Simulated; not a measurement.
# 2H-MoSe2 3 layers, 2H (AA'): dipole of the cell against applied field, fitted and tested on a withheld row

System: 2H-MoSe2 3 layers, 2H (AA'), 6 Se and 3 Mo in the cell. Cell as run: a = 3.281, b = 3.281, c = 34.155 Å, angles 90.0, 90.0, 120.0°, 9 atoms. From the study “3-layer 2H-MoSe2 (2H stacking) in a perpendicular field”.

Method: plane-wave DFT, PBE-D4, built-in PAW; response to a field along the normal, atoms held. The program's warnings: xc potential rough in thin density. Semilocal functionals give gaps that are too small, and excitons are not included. Spin-orbit coupling is left out, which matters for the bands of elements this heavy.

Computed values, one withheld:

```csv
applied field (V/Å),dipole of the cell (e·Å)
-0.25,-0.2179
-0.03,-0.0261
0,0.0000
0.03,0.0261
0.15,0.1307
0.25,?
```

**Question.** Fit the rows given and predict the dipole of the cell at applied field = 0.25 V/Å.

**Law.** In a weak field the induced dipole is proportional to the field, so the points should lie on a straight line whose intercept is the permanent dipole. In symbols, p = c0 + c1 F, with dipole of the cell in e·Å.

**Fit.** Least squares on 5 rows: the means are -0.02 for F and -0.01744 for the value; the sums about the means are Sxx = 0.0848 and Sxy = 0.073902. So c1 = Sxy/Sxx = 0.871486 and c0 = -0.01744 − c1 × (-0.02) = -1.0283e-5.

```csv
applied field (V/Å),computed,fit,computed − fit
-0.25,-0.2179,-0.21788,-0.00002
-0.03,-0.0261,-0.02615,0.00005
0,0.0000,-0.00001,0.00001
0.03,0.0261,0.02613,-0.00003
0.15,0.1307,0.13071,-0.00001
```

The slope, 0.871 e Å²/V, is the response of the cell; times 14.40 eV Å it is a polarisability volume α of 12.5 Å³. Over the cell's area of 9.323 Å², 4πα/A = 16.9 Å, which in a slab model is d (1 − 1/ε).

**Prediction.** At applied field = 0.25 V/Å the law predicts 0.21786 e·Å. The computed value is 0.2179 e·Å, within one unit of its last digit of the prediction. The row lies beyond the fitted rows, so this is an extrapolation. The miss is of the size of the rounding of the printed values.

Wall times in the study that this comes from, which may hold more runs than are used here (PBE-D4, MoSe2, 9 atoms, k-mesh 18×18×1, cutoff 420 eV), all on 4 threads of Intel Xeon Platinum 8488C (Sapphire Rapids), shared host:

| run | runs | wall time |
| --- | --- | --- |
| SCF, bands and DOS | 2 | 50 to 55 s each |
| SCF and bands | 4 | 38 to 40 s each |

[Logs are printed without paths, hosts, clocks, repeated set-up lines and the standing remarks that a program may print on its own settings, such as how far it seeks lower states.]

[Hosts, paths, dates, database ids (printed as entryN), source tags and the programs' standing remarks are cut or masked in the printed files.]

[Maps of the electrostatic potential energy from the program leave out the sawtooth potential of an applied field or a dipole correction, so their vacuum need not be flat; planar profiles and work functions include it.]
